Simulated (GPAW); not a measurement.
# Local fields in the sheet polarisability of BiP (buckled honeycomb monolayer)

Wanted: the sheet polarisability of BiP (buckled honeycomb monolayer), with cost.

Main program and level: GPAW 26.7.0; PBE and many-body steps on it, plane waves.

## (1) Set-up

The cell holds 2 atoms: 1 P and 1 Bi. Its edges and angles: a = 3.879 Å, b = 3.879 Å, c = 12.400 Å, α = 90.0°, β = 90.0°, γ = 120.0°. Vacuum lies along c.

Coordinates:

```xyz
2
Lattice="3.8789 0.0000 0.0000 -1.9395 3.3592 0.0000 0.0000 0.0000 12.4000" Properties=species:S:1:pos:R:3
P     0.0000    2.2395    5.4613
Bi    1.9395    1.1197    6.9386
```

The structure was relaxed with PBE. The runs that relaxed it are not among those shown. Spin-orbit coupling is left out unless a step names it.

## (2) Empty states on the mesh, 15×15×1 mesh, 214 bands

This step: GPAW 26.7.0; DFT, PBE, plane waves, PAW.

The sums over transitions need many empty states on a uniform mesh; this step solves for them.

Input file run.py:

```python
import json
import numpy as np
from gpaw.mpi import world
from gpaw import GPAW

calc = GPAW('gs.gpw').fixed_density(kpts={'size': (15, 15, 1), 'gamma': True},
    nbands=249,
    convergence={'bands': 214},
    txt='nscf.txt')
calc.write('full.gpw', mode='all')
res = {}
kpts = calc.get_ibz_k_points()
res['kpts'] = kpts
res['eigenvalues'] = [calc.get_eigenvalues(kpt=k) for k in range(len(kpts))]
res['n_electrons'] = calc.get_number_of_electrons()

if world.rank == 0:
    with open('result.json', 'w') as f:
        json.dump(res, f, default=lambda x: x.tolist())
```

Started as:

```console
$ mpirun -n 4 gpaw python run.py
```

Numbers of over 12 decimals in the logs are rounded to 6 here.

The log of the run:

```text
Diagonalizing LCAO Hamiltonian
Converting LCAO to pw mode
convergence criteria:
- Maximum integral of absolute [eigenst]ate change: 4e-08 eV^2 / valence electron
maximum number of iterations: 100

SCF iterations
|iter     |     time |      energy | eigst |  dens |
|iter:   1|  |             | +4.48 |       |
|iter:   2|  |             | +3.30 |       |
|iter:   3|  |             | +2.20 |       |
[...]
|iter:  14|  |             | -6.73 |       |
|iter:  15|  |             | -7.13 |       |
|iter:  16|  |             | -7.48c|       |
SCF steps: 16
  __  _  _
 | _ |_)|_||  |
 |__||  | ||/\| - 26.7.0

Input parameters:
  mode=PW(ecut=450.000000),
  convergence={'bands': 214},
  gpts=array([20, 20, 63]),
  kpts=MonkhorstPack(size=(15, 15, 1), gamma=True),
  maxiter=100,
  nbands=249,
  occupations=Occupations(name='fermi-dirac', width=0.001, fixmagmom=False),
  parallel={},
  xc=XC(name='PBE')
# Writing to full.gpw (mode='all')
  [... matrices ...]

timing:  # [seconds]
  Total: 0.119  # ━━━━━━━━━━━━━━━━━━━━━━━━━━━━━━━━━━━━━━━━━━━━━━━━━━━━━━━━━━━
```

The job ended after 3.6 min (4 MPI ranks of Arm Neoverse V1, shared host; peak memory 1.3 GiB; 15 min of CPU time).

Numbers from this step:

```
gap                                                           : 1.499 eV
k of the valence top                                          : 0, 0, 0
k of the conduction bottom                                    : 0, 0, 0
least direct gap                                              : 1.499 eV
k points computed                                             : 27
lowest point of the top converged band, above the valence top : 64.1183 eV
```

On this mesh the gap is 1.499 eV.

## (3) RPA response

The response function is computed on a frequency grid, with local fields up to the given cutoff.

This step: linear response, RPA, on PBE, plane waves, PAW.

Input file run.py:

```python
import json
import numpy as np
from gpaw.mpi import world
from gpaw.response.df import DielectricFunction

df = DielectricFunction('full.gpw',
    ecut=50,
    nbands=214,
    eta=0.2,
    frequencies={'type': 'nonlinear', 'domega0': 0.05, 'omega2': 10.0},
    intraband=False,
    truncation='2D',
    txt='df.txt')
res = {'optical': {}, 'eels': []}
for d in 'x':
    y0, y = df.get_polarizability(direction=d, xc='RPA', filename=None)
    res['optical'][d] = [y0.real, y0.imag, y.real, y.imag]
res['w'] = df.get_frequencies()
for q_c in [[0.0666666667, 0, 0], [0.2, 0, 0], [0.4666666667, 0, 0], [0.8, 0, 0], [1.2, 0, 0]]:
    res['eels'].append(df.get_eels_spectrum(q_c=q_c, xc='RPA', filename=None))

if world.rank == 0:
    with open('result.json', 'w') as f:
        json.dump(res, f, default=lambda x: x.tolist())
```

Started as:

```console
$ mpirun -n 4 gpaw python run.py
```

The log of the run:

```text
Using integrator: PointIntegrator
NonLinearFrequencyDescriptor(from 0.000 to 91.452 eV, 383 points)
Nonperiodic BCs:  [False False  True]
Using integrator: PointIntegrator
NonLinearFrequencyDescriptor(from 0.000 to 91.452 eV, 383 points)
Nonperiodic BCs:  [False False  True]

Calculating chi0 body with:
    Ground state adapter containing:
    Number of spins: 1
    Number of kpoints: 225
    Number of irreducible kpoints: 27
    Number of completely occupied states: 10
    Number of partially occupied states: 10
    Occupied states memory: 3.84521484375 M / cpu

    Linear response parametrization:
    q_c: [0.0, 0.0, 0.0]
    Number of frequency points: 383
    Planewave cutoff: 50.0
    Number of bands: 214
    Number of planewaves: 135
    Broadening (eta): 0.2
    comm.size: 4
    kncomm.size: 4
    blockcomm.size: 1

    Memory estimate of potentially large arrays:
        chi0_wGG: 106.509018 M / cpu
Integrating chi0 body.

Symmetries of q_c:
    Direct symmetries (Uq -> q): 6
    Indirect symmetries (TUq -> q): 6
In total 12 allowed symmetries.

  [... matrices ...]
27 groups of equivalent kpoints. 88.0% reduction.

Integral kind: spectral function

Calculating chi0 optical extensions with:
    Ground state adapter containing:
    Number of spins: 1
    Number of kpoints: 225
    Number of irreducible kpoints: 27
    Number of completely occupied states: 10
    Number of partially occupied states: 10
    Occupied states memory: 3.84521484375 M / cpu

    Linear response parametrization:
    Number of frequency points: 383
    Planewave cutoff: 50.0
    Number of bands: 214
    Number of planewaves: 135
    Broadening (eta): 0.2
Integrating chi0 head and wings.

Symmetries of q_c:
    Direct symmetries (Uq -> q): 6
    Indirect symmetries (TUq -> q): 6
In total 12 allowed symmetries.

  [... matrices ...]
27 groups of equivalent kpoints. 88.0% reduction.

Integral kind: spectral function wings

Calculating chi0 body with:
    Ground state adapter containing:
    Number of spins: 1
    Number of kpoints: 225
    Number of irreducible kpoints: 27
    Number of completely occupied states: 10
    Number of partially occupied states: 10
    Occupied states memory: 3.84521484375 M / cpu

    Linear response parametrization:
    q_c: [0.0666666667, 0.0, 0.0]
    Number of frequency points: 383
    Planewave cutoff: 50.0
    Number of bands: 214
    Number of planewaves: 130
    Broadening (eta): 0.2
    comm.size: 4
    kncomm.size: 4
    blockcomm.size: 1

    Memory estimate of potentially large arrays:
        chi0_wGG: 98.765564 M / cpu
Integrating chi0 body.

Symmetries of q_c:
    Direct symmetries (Uq -> q): 2
    Indirect symmetries (TUq -> q): 0
In total 2 allowed symmetries.

  [... matrices ...]
120 groups of equivalent kpoints. 46.666667% reduction.

Integral kind: spectral function

[... 4 further calls ...]
```

Elapsed: 2.3 min, on 4 MPI ranks; peak memory 2.4 GiB.

Numbers from this step:

| Property | Result |
| --- | --- |
| static polarisability of the sheet (Å) | 4.889 |
| the same without local fields | 5.673 |

The static value is 4.89.

RPA, broadening 0.2 eV. The Im polarisability of the sheet by photon energy; read off at these points:

```tsv
photon energy (eV)	xx, no local fields (Å)	xx, local fields (Å)
0.0	0	0
1.0	0.511	0.441
2.0	4.78	3.92
2.6	9.49	7.90
3.0	8.14	6.58
4.0	5.94	4.82
5.0	3.76	3.79
6.0	1.27	1.53
7.0	1.01	0.979
8.0	0.763	0.721
9.0	0.585	0.473
10.0	0.559	0.529
11.0	0.370	0.338
12.0	0.252	0.256
13.0	0.191	0.186
14.0	0.183	0.192
15.0	0.150	0.180
16.0	0.127	0.165
17.0	0.0649	0.135
18.0	0.0448	0.0789
19.0	0.0382	0.0637
20.0	0.0327	0.0509
21.0	0.0300	0.0433
22.0	0.0260	0.0396
23.0	0.0258	0.0345
24.0	0.0506	0.0434
25.0	0.0523	0.0455
26.0	0.139	0.0920
27.0	0.0492	0.0875
28.0	0.0284	0.0370
29.0	0.0250	0.0294
30.0	0.0272	0.0286
31.0	0.0321	0.0315
32.0	0.0320	0.0329
33.0	0.0280	0.0289
34.0	0.0300	0.0290
35.0	0.0320	0.0296
36.0	0.0298	0.0293
37.0	0.0293	0.0283
38.0	0.0281	0.0291
39.0	0.0251	0.0253
```

## (4) RPA response, local-field cutoff (15×15×1 mesh, 214 bands, screening to 15 eV, broadening 0.2 eV)

Edit run.py of step 3 so:

```diff
@@ -6,3 +6,3 @@
 df = DielectricFunction('full.gpw',
-    ecut=50,
+    ecut=15,
     nbands=214,
@@ -18,3 +18,3 @@
 res['w'] = df.get_frequencies()
-for q_c in [[0.0666666667, 0, 0], [0.2, 0, 0], [0.4666666667, 0, 0], [0.8, 0, 0], [1.2, 0, 0]]:
+for q_c in [[0.4666666667, 0, 0]]:
     res['eels'].append(df.get_eels_spectrum(q_c=q_c, xc='RPA', filename=None))
```

Started as:

```console
$ mpirun -n 4 gpaw python run.py
```

The log of the run:

```text
Using integrator: PointIntegrator
NonLinearFrequencyDescriptor(from 0.000 to 91.452 eV, 383 points)
Nonperiodic BCs:  [False False  True]
Using integrator: PointIntegrator
NonLinearFrequencyDescriptor(from 0.000 to 91.452 eV, 383 points)
Nonperiodic BCs:  [False False  True]

Calculating chi0 body with:
    Ground state adapter containing:
    Number of spins: 1
    Number of kpoints: 225
    Number of irreducible kpoints: 27
    Number of completely occupied states: 10
    Number of partially occupied states: 10
    Occupied states memory: 3.84521484375 M / cpu

    Linear response parametrization:
    q_c: [0.0, 0.0, 0.0]
    Number of frequency points: 383
    Planewave cutoff: 15.0
    Number of bands: 214
    Number of planewaves: 25
    Broadening (eta): 0.2
    comm.size: 4
    kncomm.size: 4
    blockcomm.size: 1

    Memory estimate of potentially large arrays:
        chi0_wGG: 3.652573 M / cpu
Integrating chi0 body.

Symmetries of q_c:
    Direct symmetries (Uq -> q): 6
    Indirect symmetries (TUq -> q): 6
In total 12 allowed symmetries.

  [... matrices ...]
27 groups of equivalent kpoints. 88.0% reduction.

Integral kind: spectral function

Calculating chi0 optical extensions with:
    Ground state adapter containing:
    Number of spins: 1
    Number of kpoints: 225
    Number of irreducible kpoints: 27
    Number of completely occupied states: 10
    Number of partially occupied states: 10
    Occupied states memory: 3.84521484375 M / cpu

    Linear response parametrization:
    Number of frequency points: 383
    Planewave cutoff: 15.0
    Number of bands: 214
    Number of planewaves: 25
    Broadening (eta): 0.2
Integrating chi0 head and wings.

Symmetries of q_c:
    Direct symmetries (Uq -> q): 6
    Indirect symmetries (TUq -> q): 6
In total 12 allowed symmetries.

  [... matrices ...]
27 groups of equivalent kpoints. 88.0% reduction.

Integral kind: spectral function wings

Calculating chi0 body with:
    Ground state adapter containing:
    Number of spins: 1
    Number of kpoints: 225
    Number of irreducible kpoints: 27
    Number of completely occupied states: 10
    Number of partially occupied states: 10
    Occupied states memory: 3.84521484375 M / cpu

    Linear response parametrization:
    q_c: [0.4666666667, 0.0, 0.0]
    Number of frequency points: 383
    Planewave cutoff: 15.0
    Number of bands: 214
    Number of planewaves: 24
    Broadening (eta): 0.2
    comm.size: 4
    kncomm.size: 4
    blockcomm.size: 1

    Memory estimate of potentially large arrays:
        chi0_wGG: 3.3662109375 M / cpu
Integrating chi0 body.

Symmetries of q_c:
    Direct symmetries (Uq -> q): 2
    Indirect symmetries (TUq -> q): 0
In total 2 allowed symmetries.

  [... matrices ...]
120 groups of equivalent kpoints. 46.666667% reduction.

Integral kind: spectral function
```

Elapsed: 37 s, on 4 MPI ranks; peak memory 1.5 GiB; 2.4 min of CPU time.

This step gave:

- static polarisability of the sheet (Å): 5.206
- the same without local fields: 5.673

The static value is 5.21.

RPA, broadening 0.2 eV. Im polarisability of the sheet against photon energy; read off at these points:

```tsv
photon energy (eV)	xx, no local fields (Å)	xx, local fields (Å)
0.0	0	0
1.0	0.511	0.488
2.0	4.78	4.54
2.6	9.49	8.58
3.0	8.14	6.98
4.0	5.94	5.01
5.0	3.76	3.75
6.0	1.27	1.34
7.0	1.01	0.937
8.0	0.763	0.778
9.0	0.585	0.547
10.0	0.559	0.576
11.0	0.370	0.368
12.0	0.252	0.273
13.0	0.191	0.204
14.0	0.183	0.214
15.0	0.150	0.185
16.0	0.127	0.164
17.0	0.0649	0.107
18.0	0.0448	0.0649
19.0	0.0382	0.0559
20.0	0.0327	0.0445
21.0	0.0300	0.0360
22.0	0.0260	0.0333
23.0	0.0258	0.0288
24.0	0.0506	0.0425
25.0	0.0523	0.0451
26.0	0.139	0.104
27.0	0.0492	0.0718
28.0	0.0284	0.0329
29.0	0.0250	0.0268
30.0	0.0272	0.0276
31.0	0.0321	0.0316
32.0	0.0320	0.0329
33.0	0.0280	0.0290
34.0	0.0300	0.0299
35.0	0.0320	0.0312
36.0	0.0298	0.0305
37.0	0.0293	0.0297
38.0	0.0281	0.0298
39.0	0.0251	0.0261
```

## (5) RPA response, fewer bands (15×15×1 mesh, 12 bands, screening to 50 eV, broadening 0.2 eV)

Edit run.py of step 4 so:

```diff
@@ -6,4 +6,4 @@
 df = DielectricFunction('full.gpw',
-    ecut=15,
-    nbands=214,
+    ecut=50,
+    nbands=12,
     eta=0.2,
@@ -18,3 +18,3 @@
 res['w'] = df.get_frequencies()
-for q_c in [[0.4666666667, 0, 0]]:
+for q_c in []:
     res['eels'].append(df.get_eels_spectrum(q_c=q_c, xc='RPA', filename=None))
```

Started as:

```console
$ mpirun -n 4 gpaw python run.py
```

The log of the run:

```text
Using integrator: PointIntegrator
NonLinearFrequencyDescriptor(from 0.000 to 26.355 eV, 253 points)
Nonperiodic BCs:  [False False  True]
Using integrator: PointIntegrator
NonLinearFrequencyDescriptor(from 0.000 to 26.355 eV, 253 points)
Nonperiodic BCs:  [False False  True]

Calculating chi0 body with:
    Ground state adapter containing:
    Number of spins: 1
    Number of kpoints: 225
    Number of irreducible kpoints: 27
    Number of completely occupied states: 10
    Number of partially occupied states: 10
    Occupied states memory: 3.84521484375 M / cpu

    Linear response parametrization:
    q_c: [0.0, 0.0, 0.0]
    Number of frequency points: 253
    Planewave cutoff: 50.0
    Number of bands: 12
    Number of planewaves: 135
    Broadening (eta): 0.2
    comm.size: 4
    kncomm.size: 4
    blockcomm.size: 1

    Memory estimate of potentially large arrays:
        chi0_wGG: 70.357132 M / cpu
Integrating chi0 body.

Symmetries of q_c:
    Direct symmetries (Uq -> q): 6
    Indirect symmetries (TUq -> q): 6
In total 12 allowed symmetries.

  [... matrices ...]
27 groups of equivalent kpoints. 88.0% reduction.

Integral kind: spectral function

Calculating chi0 optical extensions with:
    Ground state adapter containing:
    Number of spins: 1
    Number of kpoints: 225
    Number of irreducible kpoints: 27
    Number of completely occupied states: 10
    Number of partially occupied states: 10
    Occupied states memory: 3.84521484375 M / cpu

    Linear response parametrization:
    Number of frequency points: 253
    Planewave cutoff: 50.0
    Number of bands: 12
    Number of planewaves: 135
    Broadening (eta): 0.2
Integrating chi0 head and wings.

Symmetries of q_c:
    Direct symmetries (Uq -> q): 6
    Indirect symmetries (TUq -> q): 6
In total 12 allowed symmetries.

  [... matrices ...]
27 groups of equivalent kpoints. 88.0% reduction.

Integral kind: spectral function wings
```

Wall time 4.6 s (4 MPI ranks); peak memory 1.4 GiB.

Numbers from this step:

* static polarisability of the sheet (Å): 4.471
* the same without local fields: 5.008

## (6) RPA response, scissors (15×15×1 mesh, 214 bands, screening to 50 eV, broadening 0.2 eV)

Edit run.py of step 5 so:

```diff
@@ -7,3 +7,3 @@
     ecut=50,
-    nbands=12,
+    nbands=214,
     eta=0.2,
@@ -12,2 +12,3 @@
     truncation='2D',
+    eshift=1.5,
     txt='df.txt')
```

Started as:

```console
$ mpirun -n 4 gpaw python run.py
```

The log of the run:

```text
Using integrator: PointIntegrator
NonLinearFrequencyDescriptor(from 0.000 to 91.452 eV, 383 points)
Nonperiodic BCs:  [False False  True]
Using integrator: PointIntegrator
NonLinearFrequencyDescriptor(from 0.000 to 91.452 eV, 383 points)
Nonperiodic BCs:  [False False  True]

Calculating chi0 body with:
    Ground state adapter containing:
    Number of spins: 1
    Number of kpoints: 225
    Number of irreducible kpoints: 27
    Number of completely occupied states: 10
    Number of partially occupied states: 10
    Occupied states memory: 3.84521484375 M / cpu

[...]
Number of spins: 1
    Number of kpoints: 225
    Number of irreducible kpoints: 27
    Number of completely occupied states: 10
    Number of partially occupied states: 10
    Occupied states memory: 3.84521484375 M / cpu

    Linear response parametrization:
    Number of frequency points: 383
    Planewave cutoff: 50.0
    Number of bands: 214
    Number of planewaves: 135
    Broadening (eta): 0.2
Integrating chi0 head and wings.

Symmetries of q_c:
    Direct symmetries (Uq -> q): 6
    Indirect symmetries (TUq -> q): 6
In total 12 allowed symmetries.

  [... matrices ...]
27 groups of equivalent kpoints. 88.0% reduction.

Integral kind: spectral function wings
```

The job ended after 17 s (4 MPI ranks; peak memory 2.3 GiB; 66 s of CPU time).

This step gave:

- static polarisability of the sheet (Å): 3.365
- the same without local fields: 3.819

The static value is 3.37.

RPA, broadening 0.2 eV. The Im polarisability of the sheet by photon energy; read off at these points:

```tsv
photon energy (eV)	xx, no local fields (Å)	xx, local fields (Å)
0.0	0	0
1.0	0.0832	0.0711
2.0	0.266	0.228
3.0	2.19	1.97
4.0	8.96	7.34
4.2	8.69	7.40
5.0	7.97	6.49
6.0	4.78	4.41
7.0	2.15	2.76
8.0	0.994	1.21
9.0	1.11	1.06
10.0	0.673	0.597
11.0	0.712	0.606
12.0	0.471	0.440
13.0	0.334	0.319
14.0	0.237	0.240
15.0	0.200	0.202
16.0	0.178	0.179
17.0	0.139	0.168
18.0	0.0830	0.197
19.0	0.0500	0.106
20.0	0.0443	0.0774
21.0	0.0337	0.0602
22.0	0.0323	0.0503
23.0	0.0295	0.0429
24.0	0.0278	0.0395
25.0	0.0300	0.0343
26.0	0.0722	0.0595
27.0	0.0885	0.0587
28.0	0.134	0.127
29.0	0.0301	0.0463
30.0	0.0265	0.0345
31.0	0.0298	0.0339
32.0	0.0315	0.0315
33.0	0.0353	0.0368
34.0	0.0329	0.0334
35.0	0.0307	0.0300
36.0	0.0296	0.0281
37.0	0.0316	0.0305
38.0	0.0281	0.0277
39.0	0.0297	0.0299
```

## (7) RPA response, more bands than the file holds (15×15×1 mesh, 642 bands, screening to 30 eV, broadening 0.2 eV)

Edit run.py of step 6 so:

```diff
@@ -6,4 +6,4 @@
 df = DielectricFunction('full.gpw',
-    ecut=50,
-    nbands=214,
+    ecut=30,
+    nbands=642,
     eta=0.2,
@@ -12,3 +12,2 @@
     truncation='2D',
-    eshift=1.5,
     txt='df.txt')
```

Started as:

```console
$ mpirun -n 4 gpaw python run.py
```

The log of the run:

```text

--- the script ended with ---
AssertionError: (642, 249)
```

Run time: 12 s. Hardware: 4 MPI ranks; peak memory 0.63 GiB.

The run stopped with an error after 12 s.

The fault put into this input: more bands than the file holds.

## (8) The runs together

Times are wall times on 4 MPI ranks of Arm Neoverse V1, shared host, good to a factor of about two.

The polarisability of a sheet is α = (ε − 1) L / 4π, with L the height of the cell, and does not depend on L.

```tsv
run	static polarisability (Å)	without local fields	time
RPA response	4.89	5.67	2.3 min
RPA response, local-field cutoff (15×15×1 mesh, 214 bands, screening to 15 eV, broadening 0.2 eV)	5.21	5.67	37 s
RPA response, fewer bands (15×15×1 mesh, 12 bands, screening to 50 eV, broadening 0.2 eV)	4.47	5.01	4.6 s
RPA response, scissors (15×15×1 mesh, 214 bands, screening to 50 eV, broadening 0.2 eV)	3.37	3.82	17 s
```

## (9) Results

| Item | Value |
| --- | --- |
| RPA response | static polarisability (Å) 4.89 |
| RPA response, local-field cutoff (15×15×1 mesh, 214 bands, screening to 15 eV, broadening 0.2 eV) | static polarisability (Å) 5.21 |
| RPA response, fewer bands (15×15×1 mesh, 12 bands, screening to 50 eV, broadening 0.2 eV) | static polarisability (Å) 4.47 |
| RPA response, scissors (15×15×1 mesh, 214 bands, screening to 50 eV, broadening 0.2 eV) | static polarisability (Å) 3.37 |

What this shows: In the optical limit the electronic static polarisability (Å) is 4.89, against 5.67 without local fields. RPA response, local-field cutoff (15×15×1 mesh, 214 bands, screening to 15 eV, broadening 0.2 eV): static polarisability (Å) = 5.21. RPA response, fewer bands (15×15×1 mesh, 12 bands, screening to 50 eV, broadening 0.2 eV): static polarisability (Å) = 4.47. RPA response, scissors (15×15×1 mesh, 214 bands, screening to 50 eV, broadening 0.2 eV): static polarisability (Å) = 3.37. ε(0) converges slowly with a Γ-centred mesh, and this one is not shown settled. Unless a shift is named, the levels are those of the density functional, and only a kernel with a long-range part can bind an exciton.

[Paths, hosts, dates, memory and timing lines, banners, echoed tables and standing remarks are left out of the program output.]

[Logs are printed without paths, hosts, clocks, repeated set-up lines and the standing remarks that a program may print on its own settings, such as how far it seeks lower states.]

[Runs of the session that timed out or met a known fault of the program may be left out.]

[Hosts, paths, dates, database ids (printed as entryN), source tags and the programs' standing remarks are cut or masked in the printed files.]
